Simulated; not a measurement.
# Metal on semiconductor: SiC/NbB2, part 5 of 5

Is SiC/NbB2 a contact for electrons or for holes? The semiconductor is SiC zinc blende(111), undoped, with its far face capped by hydrogen, and the metal is NbB2 AlB2(0001), with SiC wurtzite(0001) between them (whole bilayers). After relaxation the nearest pair at the metal is B–Si at 2.87 Å, at a slant, too long for a bond. The common net has a side of 3.09 Å, which strains the semiconductor by -0.2 %, the layer between by +0.0 % and the metal by -0.6 %, against typed lattice constants near PBE's. The first steps treat the bulk crystals alone.

PBE DFT, plane waves, PAW files (the session's first sound run).

So far, channels of the lower lead: step 6 (the contact's transmission, atomic planes in the barrier …) 0.00926.

## Step 8: The same cell, other settings

This step: PBE DFT, plane waves, PAW files; ballistic transmission by layer matching between semi-infinite leads; changed: kpoints.mp_grid.grid = [10, 10, 1], scf.eigensolver.kind = "davidson", basis.precision = "f64".

This run repeats an earlier one, its twin (the mis run, 8 atomic planes between the electrodes), with three settings changed (kpoints.mp_grid.grid, scf.eigensolver.kind, basis.precision; files written aside). It is meant to test whether the SCF mesh is converged, whether the numerical route changes the result or only the time and how the run responds. Where the input is shown as a difference, that is against the step before, not the twin.

File input.yaml:

```yaml
crystal:
  lattice:
    - [3.09, 0.0, 0.0]
    - [-1.545, 2.6760184977, 0.0]
    - [0.0, 0.0, 61.8003405539]
  atoms:
    - { symbol: C, position: [0.66666667, 0.33333333, 0.1310672389] }
    - { symbol: Si, position: [0.0, 0.0, 0.1413124218] }
    - { symbol: C, position: [0.0, 0.0, 0.1720000795] }
    - { symbol: Si, position: [0.33333333, 0.66666667, 0.1822452624] }
    - { symbol: C, position: [0.33333333, 0.66666667, 0.21293292] }
    - { symbol: Si, position: [0.66666667, 0.33333333, 0.223178103] }
    - { symbol: C, position: [0.66666667, 0.33333333, 0.2538657606] }
    - { symbol: Si, position: [0.0, 0.0, 0.2641109435] }
    - { symbol: C, position: [0.0, 0.0, 0.2947986012] }
    - { symbol: Si, position: [0.33333333, 0.66666667, 0.3050437841] }
    - { symbol: C, position: [0.33333333, 0.66666667, 0.3357314417] }
    - { symbol: Si, position: [0.66666667, 0.33333333, 0.3459766247] }
    - { symbol: C, position: [0.66666667, 0.33333333, 0.3766514107] }
    - { symbol: Si, position: [0.0, 0.0, 0.3869025974] }
    - { symbol: C, position: [0.0, 0.0, 0.4175812627] }
    - { symbol: Si, position: [0.33333333, 0.66666667, 0.4279017543] }
    - { symbol: C, position: [0.33333333, 0.66666667, 0.4586742433] }
    - { symbol: Si, position: [0.0, 0.0, 0.4689843979] }
    - { symbol: C, position: [0.0, 0.0, 0.4997676653] }
    - { symbol: Si, position: [0.33333333, 0.66666667, 0.510093174] }
    - { symbol: C, position: [0.33333333, 0.66666667, 0.5410337924] }
    - { symbol: Si, position: [0.0, 0.0, 0.5517616909] }
    - { symbol: B, position: [0.33333333, 0.66666667, 0.5891826186] }
    - { symbol: B, position: [0.66666667, 0.33333333, 0.5881021583] }
    - { symbol: Nb, position: [0.0, 0.0, 0.6164655979] }
    - { symbol: B, position: [0.33333333, 0.66666667, 0.6429408925] }
    - { symbol: B, position: [0.66666667, 0.33333333, 0.6429408925] }
    - { symbol: Nb, position: [0.0, 0.0, 0.670028795] }
    - { symbol: B, position: [0.33333333, 0.66666667, 0.6971166976] }
    - { symbol: B, position: [0.66666667, 0.33333333, 0.6971166976] }
    - { symbol: Nb, position: [0.0, 0.0, 0.7242046002] }
    - { symbol: B, position: [0.33333333, 0.66666667, 0.7512925028] }
    - { symbol: B, position: [0.66666667, 0.33333333, 0.7512925028] }
    - { symbol: Nb, position: [0.0, 0.0, 0.7783804054] }
    - { symbol: B, position: [0.33333333, 0.66666667, 0.805468308] }
    - { symbol: B, position: [0.66666667, 0.33333333, 0.805468308] }
    - { symbol: Nb, position: [0.0, 0.0, 0.8325562106] }
    - { symbol: B, position: [0.33333333, 0.66666667, 0.8596441132] }
    - { symbol: B, position: [0.66666667, 0.33333333, 0.8596441132] }
    - { symbol: Nb, position: [0.0, 0.0, 0.8867320158] }
    - { symbol: H, position: [0.66666667, 0.33333333, 0.1132679842] }
kpoints:
  mp_grid: { grid: [10, 10, 1] }
scf:
  occupations: { method: fermi_dirac, width: 0.1 }
  max_iter: 150
  eigensolver: { kind: davidson }
hamiltonian:
  xc: pbe
efield:
  axis: 3
  dipole_correction: true
output:
  transmission:
    kmesh: [18, 18]
    e_range: [-2.5, 2.5]
    de: 0.05
    leads: [[5, 7], [31, 34]]
  dos: { projected: true, e_range: [-6, 5], de: 0.05 }
  write_potential: true
  write_density: true
  volumetric_format: npy
basis:
  precision: f64
```

On the command line:

```sh
$ dft run input.yaml --threads 4 --pin off --max-ram 16384MiB --backend cpu --events-out ev --progress --plain --runs-dir out
```

Numbers of over 12 decimals in the logs are rounded to 6 here.

The program printed:

```text
[...]
Crystal: 41 atoms, lattice volume = 511.021 Å³
Basis set: ecut = 420 eV, 9975 PW (Γ)
Bands: 143, of which v1, the nominal top of the filled ones, is band 102 counted from 1 (101 counted from 0)
Symmetry: 6 space group operations
[...]
k-points: 14 of 100 (time reversal used)
[...]
SCF iter   1: F=—  HF=-38968.780977 eV  |F-HF|=—  |Δ(HF+E_count)|=         —  Δρ=5.86e-3  dr2=1.71e1  ethr=1.77e-3  p=-0.116 e·Å  D=-4.10e-2 V/Å  ΔV_dip=2.53 eV  dr2_dipole=5.57e0  V_vac-E_F(+/−)=4.76/2.22 eV  ⟨swp⟩=14.1  Hψ=10400  notcnv=0
[...]
SCF iter  16: F=-38968.672351 eV  HF=-38968.672351 eV  |F-HF|=6.34e-8  |Δ(HF+E_count)|=   2.39e-9  Δρ=1.27e-6  dr2=6.99e-8  ethr=7.08e-11  p=-0.077 e·Å  D=-2.72e-2 V/Å  ΔV_dip=1.68 eV  dr2_dipole=1.06e-9  V_vac-E_F(+/−)=4.58/2.93 eV  ⟨swp⟩=3.0  Hψ=3566  notcnv=0
[...]
SCF 1 converged in 16 iterations: F = -38968.672351 eV  dr2 = 6.99e-8
[...]
transmission: 189 of 1887 steps passed
transmission: 378 of 1887 steps passed
[...]
transmission: 1887 of 1887 steps passed
[...]
SCF converged after 16 iterations
Free energy (F): -38968.672351 eV
[...]
Internal energy: -38968.422030 eV  (E = F + TS)
E sigma→0 (E₀):  -38968.547190 eV
Entropy (-TS):   -0.250321 eV (-6.105 meV/atom)
Fermi energy:    9.929298 eV
Dipole field:    D = -0.027256 V/Å  (p = -0.076972 e·Å, saw-weighted, corrected)
Work function:   Φ+ = 4.5826 eV (in doubt: plateau slope 2.3e-1 eV/Å)   Φ− = 2.9332 eV
[...]
--- Band table (eV; the first three rows and the last of 14) ---
  k-point 0: bands = [... 98 lower, 8.7810, 9.2001, 9.3420, 9.3420, 9.3577, 9.3577, 9.5422, 9.8903, ... 37 higher]
  k-point 1: bands = [... 98 lower, 8.9840, 9.1384, 9.1704, 9.5051, 9.7921, 9.8132, 9.8488, 10.1329, ... 37 higher]
  k-point 2: bands = [... 98 lower, 8.9052, 9.6678, 9.6929, 9.9015, 9.9348, 10.0827, 10.2050, 10.2366, ... 37 higher]
  k-point 13: bands = [... 98 lower, 9.1256, 9.3267, 9.9408, 10.1755, 10.2840, 10.5797, 11.1330, 11.2444, ... 37 higher]
--- Transmission ---
  basis      : 73 plane waves across, 51 finite elements along
  points     : 37, standing for a mesh of 18 x 18
[...]
channels       : 0.000000e0 a spin
[...]
slowest decay  : 0.0830 /Å at (0.5000, 0.0000)
[...]
channels       : 1.330247e0 a spin
[...]
slowest decay  : 0.0528 /Å at (0.3333, 0.3333)
  junction   : crystal 0 to crystal 1, 19.48 to 44.50 Å
    transmission   : 0.000000e0 a spin
[...]
```

The job ended after 3.8 min (4 threads of Arm Neoverse V1, shared host; peak memory 2.2 GiB).

This number moved little. The mean transmission between -2.50 and +2.50 eV is 0.0315 against 0.0317 in the twin: no change within 1 %.

The two runs compared:

```
                              quantity   this run  sound run  difference
                      free energy (eV)  -38968.67  -38968.68      0.0124
                     Fermi energy (eV)     9.9293     9.9357    -0.00636
potential step in the lower lead (meV)       16.1       14.4        1.70
potential step in the upper lead (meV)       30.5       17.6        12.9
```

The two runs differ clearly in the potential step in the upper lead: 30.5 meV against 17.6 meV.

## Step 9: Outcome

| Property | Result |
| --- | --- |
| valence edge of the semiconductor lead against the Fermi level, 8 planes | -1.30 eV |
| conduction edge of the semiconductor lead against the Fermi level, 8 planes | +0.10 eV |
| valence edge of the semiconductor lead against the Fermi level, 16 planes | -1.40 eV |
| conduction edge of the semiconductor lead against the Fermi level, 16 planes | +0.00 eV |
| valence edge of the semiconductor lead against the Fermi level, r2SCAN | -1.60 eV |
| conduction edge of the semiconductor lead against the Fermi level, r2SCAN | +0.20 eV |

What this shows: The metal's Fermi level lies in the gap of the semiconductor, 0.10 eV under the first conduction channel and 1.30 eV over the last valence one, as read in the lead, away from the contact; bands can bend on the way there. The edges are read from the typed mesh and energy grid, to 0.05 eV at best. Adding 8 atomic planes to the layer under the metal moves the conduction edge by -0.10 eV. The added planes are copies of a relaxed pair, not bulk, so this is no clean test of a field. r2SCAN moves the edges to -1.60 and +0.20 eV, 1.80 eV apart on the grid against 1.40 eV. The semiconductor is undoped and only a few nanometres thick, with its far face capped by hydrogen. A semilocal functional narrows gaps, and the two barriers add up to the gap, so their sum is too small. No spin-orbit coupling, phonons, disorder or image charges enter; the interfaces are ordered, one cell wide and lattice-matched by strain. Semilocal gaps are too small, which can bring a band edge of the barrier nearer to the Fermi level than it is.

[Logs are printed without paths, hosts, clocks, repeated set-up lines and the standing remarks that a program may print on its own settings, such as how far it seeks lower states.]

[Hosts, paths, dates, database ids (printed as entryN), source tags and the programs' standing remarks are cut or masked in the printed files.]
